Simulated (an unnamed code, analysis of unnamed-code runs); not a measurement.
# SnF4 (I4/mmm): a line between two F sites for an added hole

Aim: the energy barrier that a trapped hole meets when it moves from one F atom to another one nearby in SnF4 (I4/mmm). The model is a cell of 60 host atoms.

Calculated with the unnamed code; plane-wave PAW DFT, PBEsol+U; relaxation of all atoms of a supercell at fixed charge in a uniform background; PAW set soft_1.

### Step 1. Set-up

The cell holds 60 atoms: 12 Sn and 48 F. Its edges and angles: a = 10.018 Å, b = 10.018 Å, c = 15.027 Å, α = 131.6°, β = 131.6°, γ = 70.8°. It derives from SnF4 (space group I4/mmm). Nearest the centre at fractional (0.317, 0.442, 0.583): F23 at 1.39 Å, Sn56 at 1.39 Å, F12 at 1.39 Å, F39 at 2.48 Å, F59 at 2.48 Å, F10 at 2.61 Å, F30 at 2.61 Å, F60 at 3.01 Å.

Hubbard terms: F p 6.0 eV. They were chosen, not fitted, to curb self-interaction in the shells named, the trial site's among them. The two sites are F23 and F12. The cell's shortest repeat is 9.6 Å.

### Step 2. The cell without the carrier

The neutral cell is relaxed first, from small random displacements, so that bond lengths and moments with the carrier can be set beside those of a relaxed cell without it.

neutral.relax/input.yaml

```yaml
crystal:
  lattice:
    - [-4.10481269, 4.10481269, 8.16445804]
    - [4.10481269, -4.10481269, 8.16445804]
    - [6.15721904, 6.15721904, -12.24668706]
  atoms:
    - { symbol: Sn, position: [0.0, 0.0, 0.0] }
    - { symbol: F, position: [0.384426, 0.384426, 0.0] }
    - { symbol: F, position: [0.25, 0.0, 0.166667] }
    - { symbol: F, position: [0.0, 0.25, 0.166667] }
    - { symbol: F, position: [0.115574, 0.115574, 0.0] }
    - { symbol: Sn, position: [0.0, 0.0, 0.333333] }
    - { symbol: F, position: [0.384426, 0.384426, 0.333333] }
    - { symbol: F, position: [0.25, 0.0, 0.5] }
    - { symbol: F, position: [0.0, 0.25, 0.5] }
    - { symbol: F, position: [0.115574, 0.115574, 0.333333] }
    - { symbol: Sn, position: [0.0, 0.0, 0.666667] }
    - { symbol: F, position: [0.384426, 0.384426, 0.666667] }
    - { symbol: F, position: [0.25, 0.0, 0.833333] }
    - { symbol: F, position: [0.0, 0.25, 0.833333] }
    - { symbol: F, position: [0.115574, 0.115574, 0.666667] }
    - { symbol: Sn, position: [0.0, 0.5, 0.0] }
    - { symbol: F, position: [0.384426, 0.884426, 0.0] }
    - { symbol: F, position: [0.25, 0.5, 0.166667] }
    - { symbol: F, position: [0.0, 0.75, 0.166667] }
    - { symbol: F, position: [0.115574, 0.615574, 0.0] }
    - { symbol: Sn, position: [0.0, 0.5, 0.333333] }
    - { symbol: F, position: [0.384426, 0.884426, 0.333333] }
    - { symbol: F, position: [0.25, 0.5, 0.5] }
    - { symbol: F, position: [0.0, 0.75, 0.5] }
    - { symbol: F, position: [0.115574, 0.615574, 0.333333] }
    - { symbol: Sn, position: [0.0, 0.5, 0.666667] }
    - { symbol: F, position: [0.384426, 0.884426, 0.666667] }
    - { symbol: F, position: [0.25, 0.5, 0.833333] }
    - { symbol: F, position: [0.0, 0.75, 0.833333] }
    - { symbol: F, position: [0.115574, 0.615574, 0.666667] }
    - { symbol: Sn, position: [0.5, 0.0, 0.0] }
    - { symbol: F, position: [0.884426, 0.384426, 0.0] }
    - { symbol: F, position: [0.75, 0.0, 0.166667] }
    - { symbol: F, position: [0.5, 0.25, 0.166667] }
    - { symbol: F, position: [0.615574, 0.115574, 0.0] }
    - { symbol: Sn, position: [0.5, 0.0, 0.333333] }
    - { symbol: F, position: [0.884426, 0.384426, 0.333333] }
    - { symbol: F, position: [0.75, 0.0, 0.5] }
    - { symbol: F, position: [0.5, 0.25, 0.5] }
    - { symbol: F, position: [0.615574, 0.115574, 0.333333] }
    - { symbol: Sn, position: [0.5, 0.0, 0.666667] }
    - { symbol: F, position: [0.884426, 0.384426, 0.666667] }
    - { symbol: F, position: [0.75, 0.0, 0.833333] }
    - { symbol: F, position: [0.5, 0.25, 0.833333] }
    - { symbol: F, position: [0.615574, 0.115574, 0.666667] }
    - { symbol: Sn, position: [0.5, 0.5, 0.0] }
    - { symbol: F, position: [0.884426, 0.884426, 0.0] }
    - { symbol: F, position: [0.75, 0.5, 0.166667] }
    - { symbol: F, position: [0.5, 0.75, 0.166667] }
    - { symbol: F, position: [0.615574, 0.615574, 0.0] }
    - { symbol: Sn, position: [0.5, 0.5, 0.333333] }
    - { symbol: F, position: [0.884426, 0.884426, 0.333333] }
    - { symbol: F, position: [0.75, 0.5, 0.5] }
    - { symbol: F, position: [0.5, 0.75, 0.5] }
    - { symbol: F, position: [0.615574, 0.615574, 0.333333] }
    - { symbol: Sn, position: [0.5, 0.5, 0.666667] }
    - { symbol: F, position: [0.884426, 0.884426, 0.666667] }
    - { symbol: F, position: [0.75, 0.5, 0.833333] }
    - { symbol: F, position: [0.5, 0.75, 0.833333] }
    - { symbol: F, position: [0.615574, 0.615574, 0.666667] }
basis:
  ecutwfc: 420
  xc_grid: 2
hamiltonian:
  xc: pbesol
  hubbard:
    sites: [{ species: F, l: p, u_eff: 6.0 }]
    projectors: ortho-atomic
  pseudopotentials: { kind: paw, paw: { folder: soft_1 }, xc_functional: pbe }
kpoints:
  mp_grid: { grid: [1, 1, 1] }
scf:
  occupations: { method: fermi_dirac, width: 0.01 }
  max_iter: 120
  lower_state_search: "off"
output:
  forces: true
relax:
  f_tol: 0.02
  max_steps: 70
  random_displacement: { amplitude: 0.04, seed: 5823 }
checkpoint:
  write: "../neutral.relax.run"
  compress: false
  write_wavefunctions: true
  write_every: 100000
```

Command:

```bash
> dft run input.yaml --threads 4 --pin off --max-ram 17899MiB --backend cpu --events-out ev --progress --plain --runs-dir out
```

Numbers of over 12 decimals in the logs are rounded to 6 here.

What it wrote:

```text
[... repeated set-up lines and file paths are left out, and long positions are rounded to six places ...]
Engine: dft, x86_64-unknown-linux-gnu
Pseudopotentials: kind: paw
Pseudopotential: Sn, paw, valence charge 14, recommended cutoff 420 eV (normal), soft_1/Sn.paw
Pseudopotential: F, paw, valence charge 7, recommended cutoff 420 eV (normal), soft_1/F.paw
Functional definition: PBEsol
  exchange = pbesol_x
  correlation = pbesol_c
Crystal: 60 atoms, lattice volume = 825.402 Å³
Basis set: ecut = 420 eV, 16119 PW (Γ), exchange–correlation on 144×144×216 points (8 copies of the dense FFT grid, shifted against one another)
Bands: 312, of which v1, the nominal top of the filled ones, is band 252 counted from 1 (251 counted from 0)
Symmetry: 1 space group operations
k-points: 1
Non-local potential: Sn, projectors of the file, l = 0: 2, l = 1: 2, l = 2: 2, l = 3: 1
Non-local potential: F, projectors of the file, l = 0: 2, l = 1: 2, l = 2: 1
PAW form: soft (Blöchl's): semilocal exchange-correlation on the pseudo side does not see the compensation charge
PAW frozen core: Sn, regenerated for the run's functional, and the local potential with it (the file was generated under x = pbe(κ = 0.804, μ = 0.219515), c = pbe(β = 0.066725))
PAW frozen core: F, regenerated for the run's functional, and the local potential with it (the file was generated under x = pbe(κ = 0.804, μ = 0.219515), c = pbe(β = 0.066725))
PAW one-centre angular grid: Sn, 590 points (default); XC on 64 Gauss nodes
PAW one-centre angular grid: F, 110 points (default); XC on 64 Gauss nodes
[...]
[... 1 atom left out ...]
  atom  23  F      0.00084751     0.00164237     0.00059290
  [... 6 atoms left out ...]
  atom  30  F     -0.00383720    -0.00155608    -0.00008068
  [... 8 atoms left out ...]
  atom  39  F      0.00147926     0.00017342     0.00139502
  [... 16 atoms left out ...]
  atom  56  Sn     0.00075720     0.00185018    -0.00147352
  [... 1 atom left out ...]
  atom  58  F      0.00133709    -0.00131508     0.00035323
  atom  59  F     -0.00287898    -0.00087206     0.00006504
  atom  60  F     -0.00206193    -0.00037313    -0.00049583
  max |Σ_I F_I| component: 8.89e-5 eV/Å
--- Band table (eV) ---
  k-point 0: bands = ["-20.0083", "-19.9748", "-19.9745", "-19.9463", [... 304 left out ...] "16.2422", "16.2431", "16.2436", "16.2442"]
Occupation matrices written to <dir>
--- Relaxed structure (4 steps of the walk, 4 accepted, 0 SCFs on fresh bases) ---
  F+E_penalty+E_count = -109781.38065332 eV   max|allowed force component| = 8.226e-3 eV/Å
  atoms:
    - { symbol: Sn, position: [0.000120, 0.000424, -5.911730213539134e-5] }
    - { symbol: F, position: [0.385960, 0.386223, -0.000323] }
    [... 7 atoms left out ...]
    - { symbol: F, position: [0.114010, 0.114251, 0.333089] }
    [... 1 atom left out ...]
    - { symbol: F, position: [0.386236, 0.386385, 0.666584] }
    [... 8 atoms left out ...]
    - { symbol: Sn, position: [-0.000175, 0.500286, 0.333102] }
    [... 1 atom left out ...]
    - { symbol: F, position: [0.249931, 0.500279, 0.499781] }
    [... 6 atoms left out ...]
    - { symbol: F, position: [0.114182, 0.614548, 0.666765] }
    [... 8 atoms left out ...]
    - { symbol: F, position: [0.499990, 0.250268, 0.499805] }
    [... 16 atoms left out ...]
    - { symbol: Sn, position: [0.499999, 0.500311, 0.666435] }
    [... 1 atom left out ...]
    - { symbol: F, position: [0.750074, 0.500230, 0.833108] }
    - { symbol: F, position: [0.500152, 0.750325, 0.833247] }
    - { symbol: F, position: [0.614020, 0.614335, 0.666531] }
[key lines of the parts left out:]
SCF converged after 4 iterations
Free energy (F): -109781.380653 eV
Fermi energy:    2.216659 eV
```

Elapsed: 29 s, on 4 threads of Intel Xeon Platinum 8259CL at 2.50GHz (Skylake/Cascade Lake), shared host; peak memory 1.3 GiB.

The largest displacement from an ideal site is 0.028 Å.

(Part 1 of 3 ends here.)

[Logs are printed without paths, hosts, clocks, repeated set-up lines and the standing remarks that a program may print on its own settings, such as how far it seeks lower states.]

[Hosts, paths, dates, database ids (printed as entryN), source tags and the programs' standing remarks are cut or masked in the printed files.]
